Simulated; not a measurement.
**What other settings do to the phonons of TiSi (model cell, started as layered BN type)**

Wanted: the effect of changed and faulty phonon settings on TiSi (model cell, started as layered BN type).

Program: an electronic-structure code. Level of theory: DFT PBEsol, scalar-relativistic, plane waves, PAW. Results are calculated unless marked as measured.

The structure was built from a prototype and need not be the compound's stable phase.

## 1. Set-up

It takes space group P6_3/mmc (No. 194, hexagonal). Conventional cell: a = 4.346 Å, b = 4.346 Å, c = 4.903 Å, α = 90.00°, β = 90.00°, γ = 120.00°. Nearest to Ti lie 5 Si at 2.45 to 2.51 Å. Si has 5 Ti at 2.45 to 2.51 Å nearest. Farther neighbours are not listed.

## 2. Linear response at the zone centre

The cell comes from relaxations at this level that are not shown. The zone centre comes first: it holds the modes that light can see, as far as symmetry allows. No field response is asked, since the mesh shows no gap.

Contents of input.yaml:

```yaml
crystal:
  lattice:
    - [4.3456968558, 0.0, 0.0]
    - [-2.1728484279, 3.7634838742, 0.0]
    - [0.0, 0.0, 4.9033771216]
  atoms:
    - { symbol: Ti, position: [0.3333333333, 0.6666666667, 0.25] }
    - { symbol: Ti, position: [0.6666666667, 0.3333333333, 0.75] }
    - { symbol: Si, position: [0.6666666667, 0.3333333333, 0.25] }
    - { symbol: Si, position: [0.3333333333, 0.6666666667, 0.75] }
kpoints:
  mp_grid: { grid: [12, 12, 8] }
hamiltonian:
  xc: pbesol
scf:
  occupations: { method: methfessel_paxton, width: 0.2 }
output:
  eigenvalues: true
phonons:
  method: dfpt
```

Launch:

```console
dft run input.yaml --threads 4 --pin off --max-ram 7168MiB --backend cpu --events-out ev --progress --plain --runs-dir out
```

Numbers of over 12 decimals in the logs are rounded to 6 here.

What it wrote:

```text
zone centre: on kpoints.mp_grid the ground state, and the responses unless they are solved on pairs of k-points, stand on 215 of the mesh's 1152 k-points, reduced under 4 symmetry operations, with k and −k counted as one. Each operation leaves every solved displacement unchanged or reverses it
Engine: dft, aarch64-unknown-linux-gnu
Pseudopotentials: kind: paw
Pseudopotential: Ti, paw, valence charge 12, recommended cutoff 420 eV (normal), Ti.paw
Pseudopotential: Si, paw, valence charge 4, recommended cutoff 420 eV (normal), Si.paw
Functional definition: PBEsol
  exchange = pbesol_x
  correlation = pbesol_c
Crystal: 4 atoms, lattice volume = 80.195 Å³
Basis set: ecut = 420 eV, 1547 PW (Γ), exchange–correlation on 60×60×72 points (8 copies of the dense FFT grid, shifted against one another)
Bands: 20, of which v1, the nominal top of the filled ones, is band 16 counted from 1 (15 counted from 0)
Symmetry: 24 space group operations
k-points: 215 of 1152 (irreducible under 4 space group operations, time reversal used)
Non-local potential: Ti, projectors of the file, l = 0: 3, l = 1: 2, l = 2: 3, l = 3: 1
Non-local potential: Si, projectors of the file, l = 0: 2, l = 1: 2, l = 2: 2
PAW form: soft (Blöchl's): semilocal exchange-correlation on the pseudo side does not see the compensation charge
PAW frozen core: Ti, regenerated for the run's functional, and the local potential with it (the file was generated under x = pbe(κ = 0.804, μ = 0.219515), c = pbe(β = 0.066725))
PAW frozen core: Si, regenerated for the run's functional, and the local potential with it (the file was generated under x = pbe(κ = 0.804, μ = 0.219515), c = pbe(β = 0.066725))
PAW one-centre angular grid: Ti, 590 points (default); XC on 64 Gauss nodes
PAW one-centre angular grid: Si, 110 points (default); XC on 64 Gauss nodes
Initial density: superposition of atomic densities (neutral atoms: chi_scale 0, normalization atom), corrected by the library's trained network
Initial wavefunctions: pseudopotential atomic-orbital guess
Functional: x = pbesol(κ = 0.804, μ = 0.123457), c = pbesol(β = 0.046)
SCF iter   1: F=—  HF=-6191.038151 eV  |F-HF|=—  |Δ(HF+E_count)|=         —  Δρ=7.45e-3  dr2=3.69e-2  ethr=1.77e-3  ⟨swp⟩=5.0  Hψ=19767  notcnv=0
preconditioner: auto → Kerker (q_TF=auto, 2.341 Å⁻¹)  [metal: Δε(μ)=0.037 eV  Ē_g=4.269 eV  σ=0.200 eV  W_gap=0.15  n_scr=20 (ndim 8)  ℏωp=16.6 eV  f_vac=0.001  D(μ)=0.59/eV (n_scr^D=0)]
SCF iter   2: F=—  HF=-6191.027777 eV  |F-HF|=—  |Δ(HF+E_count)|=   1.04e-2  S|Δr|=    0.00e0  Δρ=2.99e-3  dr2=6.49e-3  ethr=1.15e-4  ⟨swp⟩=2.0  Hψ=8579  notcnv=0
SCF iter   3: F=—  HF=-6191.026048 eV  |F-HF|=—  |Δ(HF+E_count)|=   1.73e-3  S|Δr|=    0.00e0  Δρ=1.03e-3  dr2=8.50e-4  ethr=2.03e-5  ⟨swp⟩=2.6  Hψ=7324  notcnv=0
SCF iter   4: F=—  HF=-6191.025933 eV  |F-HF|=—  |Δ(HF+E_count)|=   1.16e-4  S|Δr|=    0.00e0  Δρ=2.74e-4  dr2=6.55e-5  ethr=2.66e-6  ⟨swp⟩=2.2  Hψ=5934  notcnv=0
SCF iter   5: F=—  HF=-6191.025948 eV  |F-HF|=—  |Δ(HF+E_count)|=   1.58e-5  S|Δr|=    0.00e0  Δρ=6.80e-5  dr2=7.67e-6  ethr=2.05e-7  ⟨swp⟩=2.0  Hψ=5940  notcnv=0
SCF iter   6: F=—  HF=-6191.025951 eV  |F-HF|=—  |Δ(HF+E_count)|=   2.91e-6  S|Δr|=    0.00e0  Δρ=1.65e-5  dr2=4.15e-7  ethr=2.40e-8  ⟨swp⟩=2.0  Hψ=5874  notcnv=0
SCF iter   7: F=—  HF=-6191.025952 eV  |F-HF|=—  |Δ(HF+E_count)|=   3.29e-7  S|Δr|=    0.00e0  Δρ=4.43e-6  dr2=2.01e-8  ethr=1.30e-9  ⟨swp⟩=2.0  Hψ=5789  notcnv=0
SCF iter   8: F=—  HF=-6191.025952 eV  |F-HF|=—  |Δ(HF+E_count)|=   3.32e-9  S|Δr|=    0.00e0  Δρ=9.39e-7  dr2=7.59e-10  ethr=6.29e-11  ⟨swp⟩=2.2  Hψ=5871  notcnv=0
SCF iter   9: F=—  HF=-6191.025952 eV  |F-HF|=—  |Δ(HF+E_count)|=  3.59e-10  S|Δr|=    0.00e0  Δρ=2.26e-7  dr2=3.89e-11  ethr=2.37e-12  ⟨swp⟩=2.0  Hψ=5523  notcnv=0
SCF iter  10: F=-6191.025952 eV  HF=-6191.025952 eV  |F-HF|=9.09e-13  |Δ(HF+E_count)|=  1.73e-11  S|Δr|=    0.00e0  Δρ=6.89e-8  dr2=4.36e-12  ethr=1.00e-12  ⟨swp⟩=5.5  Hψ=17948  notcnv=0
SCF 1 converged in 10 iterations: F = -6191.025952 eV  dr2 = 4.36e-12
  greatest PAW one-centre occupation: 0.999 electrons in one spin orbital (limit 2), on the Ti atom at site 1 (counted from 0), in its partial waves of l = 0
DFPT response loops at Γ: preconditioner auto → Kerker (q_TF=auto, 2.341 Å⁻¹) (partly filled bands, converged f_vac=0.000); β = 1.00, the filter's whole step (`scf.mixing.beta` (0.50) is not read by the response loops under this deck's `scf.mixing.preconditioner`; to damp them name `kerker` or `kerker_dos`, under which they read `scf.mixing.beta`, and type it under 1.00, their step now; both keys bind the ground state too); Broyden in place of MSR1
SCF converged after 10 iterations
Stability not checked: this state was not tested for a lower state beside it, because cold or Methfessel-Paxton smearing, or corrected tetrahedra, fill the levels in a way that the test cannot read (fill_not_monotonic; see scf.lower_state_search)
Free energy (F): -6191.025952 eV
Harris-Foulkes:  -6191.025952 eV  (|F-HF|=9.09e-13)
Internal energy: -6191.031068 eV  (E = F + TS)
E sigma→0 (E₀):  -6191.027231 eV
Entropy (-TS):   0.005117 eV (1.279 meV/atom)
Fermi energy:    7.901991 eV
--- Per-component energies (eV) ---
  E_band       = -412.099139
  E_kinetic    = 625.011031
  E_local      = -2402.259266  (includes V_loc(G=0)·N_el)
  E_nonlocal   = 73.479687
  E_hartree    = 987.254862
  E_xc         = -302.893643
  E_vxc        = -336.667917  (∫ρ·V_xc dr)
  E_paw        = -3043.127187  (= ΣΔE_a)
  E_vpaw       = -346.172525  (= ΣTr[D̂ρ^β])
  E_aug_tail   = 0.000231  (compensation charges beyond the density's cutoff)
  E_ewald      = -2128.838673
  E_core_change = 0.341890  (= ΣΔE_core)
  E_smearing   = 0.005117  (= −TS)
  E_closure    = 0.000000  (closes the sum)
  Σ components = -6191.025952   (vs F -6191.025952, Δ=0.00e0)
--- Band table (eV; the first three rows and the last of 215) ---
  k-point 0: bands = [... 12 lower, 6.3168, 6.7998, 6.7998, 8.1143, 8.1143, 8.7270, 9.8731, 9.8731]
  k-point 1: bands = [... 12 lower, 6.2876, 6.6803, 6.6803, 8.3124, 8.3124, 8.4836, 9.9265, 9.9265]
  k-point 2: bands = [... 12 lower, 6.2242, 6.4618, 6.4618, 7.8383, 8.7523, 8.7523, 10.0103, 10.0103]
  k-point 214: bands = [... 12 lower, 6.1174, 6.1174, 7.1748, 7.1748, 8.6337, 8.6337, 9.6544, 9.6544]
--- Phonons (Γ-DFPT): 4 representative perturbations + reference, on 215 of 1152 k-points (Σ response iterations 12) ---
  k mesh reduced under 4 symmetry operations, with k and −k counted as one. Each operation leaves every solved displacement unchanged or reverses it
  ASR residual: 2.093e-5 → 0.000e0 eV/Å²; symmetrization residual: 4.081e-6 eV/Å²
  ASR residual per site (eV/Å²): 2.09e-5 2.09e-5 5.62e-6 5.62e-6
  Γ frequencies (cm⁻¹): 0.00 0.00 0.00 114.83 164.07 164.07 335.15 335.15 359.24 359.24 430.56 442.72
  non-analytic LO–TO correction: not included (Born effective charges unavailable; polar crystals: no LO–TO splitting at Γ)
```

Wall time 35 s (4 threads of Arm Neoverse V2, shared host); peak memory 1.5 GiB; 2.2 min of CPU time.

Numbers from this step:

- volume per atom: 20.05 Å³
- gap on the k-mesh: 0 eV
- sum-rule residual before enforcement: 2.09e-5 eV/Å²
- point group: 6/mmm
- highest optical mode at the zone centre (no LO-TO term): 442.7 cm⁻¹
- lowest optical zone-centre mode: 114.8 cm⁻¹

Patterns of degenerate modes are one choice out of their space. Modes at Γ, with each element's share of the kinetic energy:

```csv
mode,frequency (cm⁻¹),symmetry,Ti %,Si %
1,0.0,acoustic,63,37
2,0.0,acoustic,63,37
3,0.0,acoustic,63,37
4,114.8,B1g,65,35
5,164.1,E2g,66,34
6,164.1,E2g,66,34
7,335.1,E2g,34,66
8,335.1,E2g,34,66
9,359.2,E1u,37,63
10,359.2,E1u,37,63
11,430.6,A2u,37,63
12,442.7,B1g,35,65
```

Displacements in mode 4 (114.8 cm⁻¹), the largest set to 1:
```
Ti1  0.00  0.00 -1.00
Ti2  0.00  0.00  1.00
Si3  0.00  0.00  0.97
Si4  0.00  0.00 -0.97
```

Displacements in mode 12 (442.7 cm⁻¹), the largest set to 1:
```
Ti1  0.00  0.00  0.57
Ti2  0.00  0.00 -0.57
Si3  0.00  0.00  1.00
Si4  0.00  0.00 -1.00
```

Before it was imposed, the acoustic sum rule was missed by 2.1e-5 eV/Å². Small misses are needed for a sound result but don't prove that mesh and cutoff are converged. The lowest optical mode is real, 115 cm⁻¹.

## 3. The dispersion

Stability and thermal properties need the whole zone. Linear response on a 3×3×2 q mesh gives force constants as far as a supercell of that size would.

Edit input.yaml of step 2 so:

```diff
@@ -20 +20,9 @@
   method: dfpt
+  qmesh: [3, 3, 2]
+  temperatures: { t_max: 1000, t_step: 50 }
+  qpath:
+    path:
+      - [[0.0, 0.0, 0.0], [0.5, 0.0, 0.0], [0.33333333, 0.33333333, 0.0], [0.0, 0.0, 0.0], [0.0, 0.0, 0.5], [0.5, 0.0, 0.5], [0.33333333, 0.33333333, 0.5], [0.0, 0.0, 0.5]]
+      - [[0.5, 0.0, 0.5], [0.5, 0.0, 0.0]]
+      - [[0.33333333, 0.33333333, 0.5], [0.33333333, 0.33333333, 0.0]]
+    npoints: 10
```

What it wrote:

```text
Warning: phonons: the dynamical matrix that this run interpolates holds no multipole term above the dipole-dipole one, and a site of this crystal is no centre of inversion, so its interpolated transverse optical and acoustic branches and sound speeds can stay off near Gamma, and the density of states and the thermodynamics with them. What a run solves at a wave vector of phonons.qpoints, Gamma apart, where the deck admits one, is free of this, and under fd what a larger phonons.supercell samples
[...]
Crystal: 4 atoms, lattice volume = 80.195 Å³
Basis set: ecut = 420 eV, 1547 PW (Γ), exchange–correlation on 60×60×72 points (8 copies of the dense FFT grid, shifted against one another)
Bands: 20, of which v1, the nominal top of the filled ones, is band 16 counted from 1 (15 counted from 0)
Symmetry: 24 space group operations
k-points: 95 of 1152
[...]
SCF iter   1: F=—  HF=-6191.038154 eV  |F-HF|=—  |Δ(HF+E_count)|=         —  Δρ=7.45e-3  dr2=3.69e-2  ethr=1.77e-3  ⟨swp⟩=5.0  Hψ=8743  notcnv=0
[...]
SCF iter  10: F=-6191.025952 eV  HF=-6191.025952 eV  |F-HF|=2.73e-12  |Δ(HF+E_count)|=  1.82e-11  S|Δr|=    0.00e0  Δρ=6.87e-8  dr2=4.33e-12  ethr=1.00e-12  ⟨swp⟩=5.4  Hψ=7894  notcnv=0
SCF 1 converged in 10 iterations: F = -6191.025952 eV  dr2 = 4.33e-12
[...]
iter 1 solved again at ethr=2.95e-8 eV; its pass at ethr=3.10e-3 eV (dr2=9.44e-6 eV) is discarded
SCF iter   1: F=—  HF=-6191.025954 eV  |F-HF|=—  |Δ(HF+E_count)|=         —  Δρ=2.21e-7  dr2=3.92e-11  ethr=2.95e-8  ⟨swp⟩=4.1  Hψ=14729  notcnv=0
eigensolver tolerance schedule: the retry pair's looser diagonalisation over-reported the residual by 240961.32 of it (diagonalisation noise at an unbounded share of the residual, at the tolerance the schedule requests for it); recorded, not acted on — ethr = c·dr2/N_el stays at c = 1.0e-1
[...]
SCF iter   2: F=—  HF=-6191.025952 eV  |F-HF|=—  |Δ(HF+E_count)|=   1.86e-6  S|Δr|=    0.00e0  Δρ=1.35e-7  dr2=1.35e-11  ethr=1.00e-12  ⟨swp⟩=3.1  Hψ=4397  notcnv=0
SCF iter   3: F=-6191.025952 eV  HF=-6191.025952 eV  |F-HF|=1.82e-12  |Δ(HF+E_count)|=  5.46e-12  S|Δr|=    0.00e0  Δρ=8.05e-8  dr2=4.37e-12  ethr=1.00e-12  ⟨swp⟩=2.1  Hψ=3835  notcnv=0
SCF 2 converged in 3 iterations: F = -6191.025952 eV  dr2 = 4.37e-12
phonons: the bands overlap, so this run is a metal and interpolates without the dipole-dipole term. If the crystal is really an insulator or semiconductor, its LO-TO splitting is missing
NSCF: frozen V_eff on 95 k-points
WARN: eigensolver did not converge in 4 slots of this pass, the one above among them; of largest residual over every band (k=20): 1 band(s) unlocked (lowest unlocked band 19, counted from 0; max residual 4.26e-3 eV among the unlocked bands, 4.26e-3 eV over every band); of lowest unlocked band (k=15): band 19
[...]
DFPT response loops at q = (0, 0, 0) (fractional): preconditioner auto → Kerker (q_TF=auto, 2.341 Å⁻¹) (partly filled bands, converged f_vac=0.000); β = 1.00, the filter's whole step (`scf.mixing.beta` (0.50) is not read by the response loops under this deck's `scf.mixing.preconditioner`; to damp them name `kerker` or `kerker_dos`, under which they read `scf.mixing.beta`, and type it under 1.00, their step now; both keys bind the ground state too); Broyden in place of MSR1
[...]
SCF converged after 10 iterations
[...]
Free energy (F): -6191.025952 eV
[...]
Internal energy: -6191.031068 eV  (E = F + TS)
E sigma→0 (E₀):  -6191.027231 eV
Entropy (-TS):   0.005117 eV (1.279 meV/atom)
Fermi energy:    7.901991 eV
[...]
--- Band table (eV; the first three rows and the last of 95) ---
  k-point 0: bands = [... 12 lower, 6.3168, 6.7998, 6.7998, 8.1143, 8.1143, 8.7270, 9.8731, 9.8731]
  k-point 1: bands = [... 12 lower, 6.2876, 6.6803, 6.6803, 8.3124, 8.3124, 8.4836, 9.9265, 9.9265]
  k-point 2: bands = [... 12 lower, 6.2242, 6.4618, 6.4618, 7.8383, 8.7523, 8.7523, 10.0103, 10.0103]
  k-point 94: bands = [... 12 lower, 5.8905, 5.8905, 7.3233, 7.3233, 8.3947, 8.3947, 9.8227, 9.8227]
--- Phonons (Γ-DFPT): 4 representative perturbations + reference (Σ response iterations 12) ---
  ASR residual: 2.879e-5 → 0.000e0 eV/Å²; symmetrization residual: 5.099e-6 eV/Å²
  ASR residual per site (eV/Å²): 2.88e-5 2.88e-5 7.09e-6 7.09e-6
[...]
--- Phonons (arbitrary-q DFPT): 6 irreducible q on the 3×3×2 mesh ---
  q = [0.0000, 0.0000, 0.0000] (star 1, of the zone-centre solve; hermiticity 7.91e-7, symmetrization 2.30e-13): 0.00 0.00 0.00 114.83 164.07 164.07 335.15 335.15 359.24 359.24 430.56 442.72
  q = [0.0000, 0.0000, -0.5000] (star 1, 4 solved perturbations in 620 linear systems a pass and spin channel, the states on 215 of 1152 k-point pairs; hermiticity 7.33e-7, symmetrization 3.68e-11): 94.37 94.37 94.37 94.37 285.88 285.88 347.34 347.34 347.34 347.34 357.36 357.36
  q = [0.0000, 0.3333, 0.0000] (star 6, 6 solved perturbations on 390 of 1152 k-point pairs; hermiticity 6.21e-7, symmetrization 5.61e-14): -21.52 61.51 107.09 155.58 161.19 203.86 320.59 337.27 341.47 372.64 440.03 444.25
[...]
sum rule: each row above includes the acoustic sum rule's correction from the zone centre's row sums; it moved no ω² by more than (0.40 cm⁻¹)²
  mesh force constants: q→R imaginary residual 0.00e0; ASR residual 2.879e-5 → 0.000e0 eV/Å²; symmetrization residual 1.421e-14 eV/Å²
  interpolated dispersion: 93 rows × 12 modes
  density of states and harmonic sums: on the 18×18×14 q-mesh, interpolated from the force constants of a 3×3×2 supercell (no non-analytic term)
  largest difference from the sums on the solved wave vectors: F 9.81e-2 eV, S 1.32e-4 and C_V 3.35e-5 eV/K
  zero-point energy: 0.191659 eV/cell   skipped modes (ω ≤ 0): 43, of them read as no rigid motion or as one in doubt: 40 (1.104e-1 modes/cell left out, lowest -21.66 cm⁻¹)   left out of the sums: 9.26e-3 of the cell's modes: C_V's classical limit lies that fraction below 3 k_B per atom; for a crystal, a wire or a layer, F and S can be off by more, and a phonons.interpolated_qmesh denser along its periods is the remedy for the sampling
```

Wall time 4.6 min (4 threads); peak memory 1.8 GiB.

Numbers from this step:

| Property | Result |
| --- | --- |
| sum-rule residual before enforcement | 2.88e-5 eV/Å² |
| lowest frequency on the path | -21.65 cm⁻¹ |
| highest frequency on the path or at a solved wavevector | 447.8 cm⁻¹ |
| lowest mode on the q mesh (acoustic modes at Γ apart) | -21.52 cm⁻¹ |

Frequencies (cm⁻¹) solved at each irreducible wavevector; negative means imaginary. Frequencies by wavevector, by row:

```csv
q in reciprocal lattice units,star,mode 1,mode 2,mode 3,mode 4,mode 10,mode 11,mode 12
0 0 0,1,0,0,0,114.8,359.2,430.6,442.7
0 0 -0.5,1,94.4,94.4,94.4,94.4,347.3,357.4,357.4
0 0.3333 0,6,-21.5,61.5,107.1,155.6,372.6,440,444.2
0 0.3333 -0.5,6,88.3,88.3,173.5,173.5,357.4,361.6,361.6
0.3333 0.3333 0,2,46.3,91,91,128,373.5,444.8,444.8
0.3333 0.3333 -0.5,2,64.7,64.7,230,230,362.7,363.2,363.2
```

Symmetry leaves 6 wavevectors to solve. The lowest mode among them, the acoustic zeros apart, lies at q = (0, 0.333, 0) and is imaginary, 21.5i cm⁻¹, so the energy falls along it.

## 4. Test: a supercell key

The change under test: a supercell key. Against the base run the input also has no q mesh and a cap on SCF iterations.

input.yaml, the sections that differ from step 3:

```yaml
scf:
  occupations: { method: methfessel_paxton, width: 0.2 }
  max_iter: 70
phonons:
  method: dfpt
  supercell: [2, 2, 2]
# crystal, kpoints, hamiltonian, output: as in step 3
```

What it wrote:

```text
Error: invalid value for `phonons.supercell`: set with method: dfpt — a finite-displacement knob: the key is read under method: fd alone, which displaces atoms in that supercell; dfpt displaces nothing. How far the force constants reach is set under fd by supercell's repeats or qmesh's divisions, and under dfpt by the divisions of qmesh, the mesh of wave vectors that it solves, the costly one; without qmesh dfpt forms no density of states and no thermodynamic sums. Remove supercell
```

Run time: 0.02 s. Hardware: 4 threads; peak memory 0.031 GiB.

The input was rejected at the start.

The program's message: “Error: invalid value for `phonons.supercell`: set with method: dfpt — a finite-displacement knob: the key is read under method: fd alone, which displaces atoms in that supercell; dfpt displaces nothin …”

The fault put into the input: a supercell asked of linear response.

(Part 1 of 2 ends here.)

[Logs are printed without paths, hosts, clocks, repeated set-up lines and the standing remarks that a program may print on its own settings, such as how far it seeks lower states.]

[Hosts, paths, dates, database ids (printed as entryN), source tags and the programs' standing remarks are cut or masked in the printed files.]
